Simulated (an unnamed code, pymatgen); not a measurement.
# From a powder pattern to the unit cell

A single-phase powder gives the lines below with Cu Kα1 X-rays, λ = 1.54056 Å. Its formula is GaCaZnH. Its calculated density is 4.31 g/cm³.

Calculated pattern (pymatgen): kinematic powder X-ray diffraction, neutral independent atoms without anomalous dispersion, Lorentz-polarisation factor of an unpolarised beam without monochromator, isotropic B of 1.02 Å² (Ga), 1.22 Å² (Zn), 1.49 Å² (Ca) and 1.77 Å² (H). In this Laue class inequivalent planes fall at the same angle; a line is named by one strong member, which may differ between radiations. Listed are lines of intensity 0.1 or more between 0° and 65°.

2θ in degrees (relative intensity): 21.315 (27), 23.653 (3.7), 32.050 (100), 41.585 (59), 43.417 (16), 47.190 (18), 48.397 (0.5), 50.032 (1.6), 53.448 (19), 61.683 (29)

**Task.** Index the lines, give the cell and say what the absences tell of the space group.

The lines index on hexagonal axes, where 1/d² = 4(h² + hk + k²)/(3a²) + l²/c². Least squares over the listed lines gives 4/(3a²) = 0.070794 and 1/c² = 0.057646 Å⁻².

| 2θ (°) | 1/d² obs | hkl | 1/d² calc |
| --- | --- | --- | --- |
| 21.315 | 0.05764 | 001 | 0.05765 |
| 23.653 | 0.07079 | 100 | 0.07079 |
| 32.050 | 0.12844 | 101 | 0.12844 |
| 41.585 | 0.21238 | 110 | 0.21238 |
| 43.417 | 0.23059 | 002 | 0.23059 |
| 47.190 | 0.27003 | 111 | 0.27003 |
| 48.397 | 0.28318 | 200 | 0.28318 |
| 50.032 | 0.30138 | 012 | 0.30138 |
| 53.448 | 0.34083 | 201 | 0.34082 |
| 61.683 | 0.44297 | 112 | 0.44297 |

Cell: a = 4.3398 Å, c = 4.1650 Å; volume 67.9 Å³.

In the true structure no condition holds for general hkl: the lattice is primitive. The space group sets no further condition on zones or rows. Absences alone leave P3, P-3, P312, P321, P3m1, P31m, P-31m, P-3m1, P6, P-6, P6/m, P622, P6mm, P-6m2, P-62m and P6/mmm; intensities must choose among them.

Z = ρV/(1.6605 M) = 4.31 × 67.9/(1.6605 × 176.22) = 1.00, so Z = 1.

The structure behind the pattern is GaCaZnH in P3m1 (no. 156):

```csv
site,atom,x,y,z,occupancy
1b,Ga/Ca,1/3,2/3,0.5441,0.8/0.2
1a,Zn,0,0,0.5175,1
1c,Ca/Ga,2/3,1/3,0.0370,0.8/0.2
1b,H,1/3,2/3,0.9515,1
```

The structure is made up (other elements in a known structure type) and was relaxed with DFT (r2SCAN) in that symmetry; it need not be stable. For this simulation it was changed by hand, without relaxation: 0.2 of the Ca on site 3 is exchanged with Ga of site 1.

Run times and hardware (CaZnGaH), all on 4 threads of Intel Xeon Platinum 8259CL at 2.50GHz (Skylake/Cascade Lake), shared host:

| program | run | level | atoms | k-mesh | cutoff | wall time |
| --- | --- | --- | --- | --- | --- | --- |
| pymatgen | X-ray powder pattern | – | – | – | – | 1.5 s |
| unnamed code | cell relaxation | r2SCAN | 4 | 7×7×6 | 500 eV | 33 s |

[Logs are printed without paths, hosts, clocks, repeated set-up lines and the standing remarks that a program may print on its own settings, such as how far it seeks lower states.]

[A formula made up here can match a known compound.]
